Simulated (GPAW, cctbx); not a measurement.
## Bonding in CsHgCl3 as X-rays see it

Question: by how much does bonding change the X-ray structure factors of CsHgCl3, and what does a routine refinement make of it?

The structure was built from the perovskite structure type, with a starting volume within about 10 % of a database entry's, and then relaxed; it need not be the stable form. All numbers below are calculated.

### 1. Find the equilibrium geometry

The density hangs on the geometry, so cell and atoms are relaxed first, with the symmetry held. The cutoff is set higher than for the density because stress converges slowly with plane waves.

Settings: GPAW 26.7.0, PBE, 570 eV, 3×3×3 k-points, Fermi–Dirac width 0.05 eV, BFGS to 0.03 eV/Å.

```text
cell
1.0
     5.539682035    0.000000000    0.000000000
     0.000000000    5.539682035    0.000000000
     0.000000000    0.000000000    5.539682035
Cs Hg Cl
1 1 3
Direct
0.000000000 0.000000000 0.000000000
0.500000000 0.500000000 0.500000000
0.000000000 0.500000000 0.500000000
0.500000000 0.000000000 0.500000000
0.500000000 0.500000000 0.000000000
```

```console
$ OMP_NUM_THREADS=1 mpirun -n 4 gpaw python run.py > gpaw.log
```

```text
BFGS:    0      -13.077694        0.359323
BFGS:    1      -13.082663        0.346495
BFGS:    2      -13.137233        0.066457
BFGS:    3      -13.140512        0.007603
cell  5.4067 5.4067 5.4067  90.00 90.00 90.00
volume 158.053 A^3, largest force 0.000 eV/A, largest stress 0.04 GPa
```

After 3 steps the volume has changed by -7.0 % and the energy by -0.063 eV; the largest stress left is 0.04 GPa. It took 18 s on 4 cores of Intel(R) Xeon(R) Platinum 8488C (Sapphire Rapids) (shared host), peak memory 0.97 GiB.

Relaxed structure: Pm-3m (no. 221), a = 5.4067 Å, b = 5.4067 Å, c = 5.4067 Å, α = 90.00°, β = 90.00°, γ = 90.00°.

| atom | mult. | x | y | z |
| --- | --- | --- | --- | --- |
| Hg1 | 1 | 1/2 | 1/2 | 1/2 |
| Cs1 | 1 | 0 | 0 | 0 |
| Cl1 | 3 | 0 | 1/2 | 1/2 |

### 2. Density and charge transfer

X-rays see the whole electron density, so the PAW density is rebuilt with its core regions. Subtracting spherical free atoms from the same code cancels the cores and leaves the deformation density Δρ, the part due to bonding.

Settings: PBE, 450 eV, 4×4×4 k-points, Fermi–Dirac width 0.05 eV; primitive cell of 5 atoms.

```console
$ OMP_NUM_THREADS=1 mpirun -n 4 gpaw python run.py > gpaw.log
```

```text
|iter:   1|       0s |  -14.084116 | -0.45 |       |
|iter:   2|       0s |  -13.865954 | -2.01 | -1.27 |
|iter:   3|       1s |  -13.078350 | -0.99 | -1.31 |
...
|iter:   8|       3s |  -13.099675c| -6.06 | -4.08c|
|iter:   9|       3s |  -13.099675c| -6.82 | -4.93c|
|iter:  10|       4s |  -13.099675c| -7.54c| -5.53c|
```

```text
grid (54, 54, 54)  electrons 186.000  moved by bonding 0.992 e
deformation density beyond 0.5 A of the nuclei: max 0.113, min -0.103 e/A^3
atom        x       y       z   Voronoi charge  moment
Hg1    0.5000  0.5000  0.5000      0.522       0.00
Cs2    0.0000  0.0000  0.0000      0.152       0.00
Cl3    0.0000  0.5000  0.5000     -0.225       0.00
Cl4    0.5000  0.0000  0.5000     -0.225       0.00
Cl5    0.5000  0.5000  0.0000     -0.225       0.00
mean inner potential of superposed free atoms 12.453 V
total magnetic moment 0.000 muB
```

Deformation density in a plane through the shortest contact of the Hg atom at the origin, in 0.01 e/Å³ (clipped at ±99); x from -1.6 to 4.3 Å, y from 2.4 down to -2.4 Å:

```text
  0   2   5   0   .  -1   5   2   0   0  -1  -1  -1   0   1   3
  0   1   2   0  -5   0   2   1   0   0   0   0   0   0   0   1
  0   0   1   2   2   2   1   0   0   0   0   0   0   0   0   0
  0  -1  -2  -2  -3  -2  -2  -1   0   1   2   2   2   1   0  -1
  1  -2  -6  -6  -2  -5  -7  -2   1   2   4   6   4   2   0  -3
  2  -2  -6   6   .   7  -5  -3   2   1  -2   .  -2   1   2  -4
  2  -2  -2   .   .   .   0  -4   2  -3   .   .   .  -1   2  -5
  2  -2  -6   6   .   7  -5  -3   2   1  -2   .  -2   1   2  -4
  1  -2  -6  -6  -2  -5  -7  -2   1   2   4   6   4   2   0  -3
  0  -1  -2  -2  -3  -2  -2  -1   0   1   2   2   2   1   0  -1
  0   0   1   2   2   2   1   0   0   0   0   0   0   0   0   0
  0   1   2   0  -5   0   2   1   0   0   0   0   0   0   0   1
  0   2   5   0   .  -1   5   2   0   0  -1  -1  -1   0   1   3
```

Atoms in or within 0.15 Å of the plane: Hg (0.0, 0.0), Cl (2.7, 0.0) Å. Dots mark points within about 0.45 Å of a nucleus; large values next to them are atomic features.

Cl gains most (-0.23 e) and Hg loses most (+0.52 e); Cl is the most electronegative element, but the order of the others doesn't follow electronegativity. Such charges fall far short of formal ones, since overlapping free atoms already put density on their neighbours. Along the shortest contact from the Hg atom at the map's origin, Hg–Cl at 2.70 Å, Δρ is +0.01 e/Å³ at the midpoint; the highest value on the line, +0.11, lies at the edge of the range, 0.5 Å from Hg, and is an atomic rather than a bond feature: little piles up between the atoms. Point values carry grid noise of about 0.01 e/Å³. The run needed 10 iterations, 8.3 s.

### 3. From the density to structure factors

The Fourier components of Δρ, added to those of the free atoms, give the static X-ray structure factors; the Mott–Bethe relation turns them into the Fourier components V of the potential that fast electrons feel.

```text
static structure factors of the conventional cell: F in electrons, V (Mott-Bethe) in volts
   h  k  l      d  |F| table  |F| free   |F| DFT   change   |V| free  |V| DFT  change %
   0  1  0  5.4067    40.963    40.880    40.752   -0.128     0.949    1.058     11.4
   0  1  1  3.8231   108.102   108.099   107.703   -0.397     4.197    4.365      4.0
   1  1  1  3.1216    15.014    15.061    15.575    0.513     3.091    2.946     -4.7
   0  2  0  2.7033   151.566   151.615   151.826    0.211     7.288    7.243     -0.6
   0  2  1  2.4179    35.842    35.819    35.897    0.078     1.048    1.035     -1.3
   1  2  1  2.2073    96.803    96.788    96.907    0.119     2.997    2.980     -0.6
   0  2  2  1.9116   134.217   134.261   134.237   -0.024     5.483    5.485      0.0
   1  2  2  1.8022    32.792    32.711    32.790    0.078     0.875    0.868     -0.8
   0  3  0  1.8022    32.792    32.711    32.682   -0.029     0.875    0.878      0.3
   0  3  1  1.7097    89.340    89.270    89.345    0.075     2.436    2.429     -0.3
   1  3  1  1.6302     6.207     6.372     6.157   -0.215     1.513    1.529      1.1
   2  2  2  1.5608   123.254   123.239   123.178   -0.060     4.434    4.438      0.1
   0  3  2  1.4995    30.584    30.507    30.501   -0.007     0.749    0.750      0.1
   1  3  2  1.4450    83.708    83.616    83.684    0.068     2.082    2.078     -0.2
```

The largest X-ray change is +0.51 e on 111, 3.4 % of |F|. For electrons V goes as (Z − F)/g², so a change of F counts against Z − F, which is small at low angle and wherever the atoms' terms cancel: |V| of 010 moves by +11.4 % (0.95 to 1.06 V) against -0.3 % in |F|. The tabulated Hartree–Fock atoms differ from the free DFT atoms by up to 0.17 e, so the choice of reference atom matters too.

### 4. Refining ordinary atoms against data with bonding

Routine crystallography fits spherical atoms. To see the bias, intensities are simulated from tabulated atoms plus the DFT change ΔF, so that bonding alone can misfit (7152 reflections of the full sphere, merged to the counts below, to 0.45 Å, 0.5 % proportional noise plus counting noise, assumed isotropic U as listed, Δρ smeared by the mean U) and refined with cctbx over different ranges.

```
                    range  data      R1  GooF  U Hg1 (true 0.0029)  U Cs1 (true 0.0034)  U Cl1 (true 0.0052)  largest shift (Å)  Δρ max, min (e/Å³)
                 all data   225  0.0018  1.12               0.0029               0.0034               0.0052             0.0000         0.15, -0.19
 low resolution, d > 0.84    48  0.0017  1.40               0.0029               0.0033               0.0052             0.0000         0.08, -0.06
     high order, d < 0.75   163  0.0018  1.05               0.0029               0.0034               0.0052             0.0000         0.11, -0.13
occupancies free, d > 0.7    74  0.0015  1.24               0.0029               0.0033               0.0052             0.0000         0.10, -0.11
```

With all data GooF is 1.12, diluted by the many high-angle data; the misfit shows at low resolution; the top residual peak, near noise level, lies 1.00 Å from Cl and 2.88 Å from Hg. No U is off by more than 3 s.u. at low resolution. Symmetry fixes every coordinate, so the shifts are zero by construction. With Hg1 held at 1 and the scale free, the other occupancies refine to Cs1 0.999(0.001) and Cl1 1.001(0.002), within three s.u. of full.

### 5. Answer

Bonding moves 0.99 e in the primitive cell of CsHgCl3 and changes the structure factors of the conventional cell in the table above by at most 0.51 e (111, 3.4 %). The shortest bond, Hg–Cl, has Δρ = +0.01 e/Å³ at its midpoint. With all data GooF is 1.12, diluted by the many high-angle data. Limits: static density, frozen cores, no spin–orbit coupling.

[Outputs are excerpts: Python notices, other lines and further rows are left out; steps that failed or that the build refused (PBEsol, TPSS) are not shown.]

[Logs are printed without paths, hosts, clocks, repeated set-up lines and the standing remarks that a program may print on its own settings, such as how far it seeks lower states.]
